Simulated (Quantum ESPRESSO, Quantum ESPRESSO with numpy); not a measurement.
# GaAs: Seebeck coefficient, 300 K against p-type doping, fitted and tested on a withheld row

System: GaAs, 1 As and 1 Ga in the cell, space group F-43m. Cell as run: a = 3.999, b = 3.999, c = 3.999 Å, angles 60.0, 60.0, 60.0°, 2 atoms. From the study “Band extrema and thermoelectric coefficients of GaAs”.

Method: DFT PBEsol, scalar-relativistic, plane waves, GBRV ultrasoft pseudopotentials (Quantum ESPRESSO 7.5). Settings shared by all rows: cutoff 45 Ry. The valence top is 3-fold degenerate, so holes have several branches whose masses depend on direction. Spin–orbit coupling, left out here, would split a branch off, which lowers the hole density of states and the p-type Seebeck coefficient. Semilocal functionals usually give gaps that are too small, and light masses that are too light along with them. Spin–orbit coupling is left out, which can shift and split bands of the heavier elements.

Mean of the diagonal.

The table, with one value held back:

| p-type doping (cm⁻³) | Seebeck coefficient, 300 K (μV/K) |
| --- | --- |
| 1.000e17 | 735.9 |
| 1.000e18 | ? |
| 3.000e18 | 444.0 |
| 1.000e19 | 342.2 |
| 3.000e19 | 252.4 |
| 1.000e20 | 158.9 |
| 3.000e20 | 79.5 |
| 1.000e21 | 36.9 |

Q: What Seebeck coefficient, 300 K should the row at p-type doping = 1.000e18 cm⁻³ hold? Fit a suitable law to the other rows.

**Law.** For a non-degenerate semiconductor the Seebeck coefficient moves by (k/e) ln 10 = 198 μV/K for each decade of carriers, a straight line in log10 n. Only rows with |S| over 200 μV/K (a picked bound, near the onset of degeneracy) and past any maximum of |S| are used. In symbols, S = c0 + c1 log10 n, with Seebeck coefficient, 300 K in μV/K.

**Fit.** Least squares on 4 rows: the means are 18.4885 for log10 n and 443.625 for the value; the sums about the means are Sxx = 3.45453 and Sxy = -675.96. So c1 = Sxy/Sxx = -195.674 and c0 = 443.625 − c1 × 18.4885 = 4061.34.

| p-type doping (cm⁻³) | log10 n | computed | fit | computed − fit |
| --- | --- | --- | --- | --- |
| 1.000e17 | 17 | 735.9 | 734.88 | 1.02 |
| 3.000e18 | 18.477 | 444.0 | 445.87 | -1.87 |
| 1.000e19 | 19 | 342.2 | 343.53 | -1.33 |
| 3.000e19 | 19.477 | 252.4 | 250.20 | 2.20 |

The slope is -196 μV/K a decade, 99 % of the non-degenerate 198.

**Prediction.** At p-type doping = 1.000e18 cm⁻³, log10 n = 18, so the law predicts 539.21 μV/K. The computed value is 538.2 μV/K, 1.01 below the prediction (0.2 % of it). The row lies between fitted rows, so this is an interpolation. The miss is smaller than the rms residual of the fit, 1.67.

Measured cost of this study's runs, whether or not they are used above (Quantum ESPRESSO's pw.x, PBEsol, GaAs, 2 atoms, cutoff 45 Ry), all on 4 MPI ranks of Arm Neoverse V1, shared host:

| run | k-mesh | dense mesh | runs | wall time |
| --- | --- | --- | --- | --- |
| SCF | 6×6×6 | – | 1 | 4.4 s |
| cell relaxation | 10×10×10 | – | 1 | 41 s |
| SCF | 10×10×10 | – | 1 | 13 s |
| states at fixed density | 18×18×18 | 18×18×18 | 1 | 27 s |
| bands at fixed density | – | – | 4 | 4.3 to 35 s each |

Each time is that of one step. Some steps read the files of earlier runs, which need not all be listed here.

[Hosts, paths, dates, database ids (printed as entryN), source tags and the programs' standing remarks are cut or masked in the printed files.]
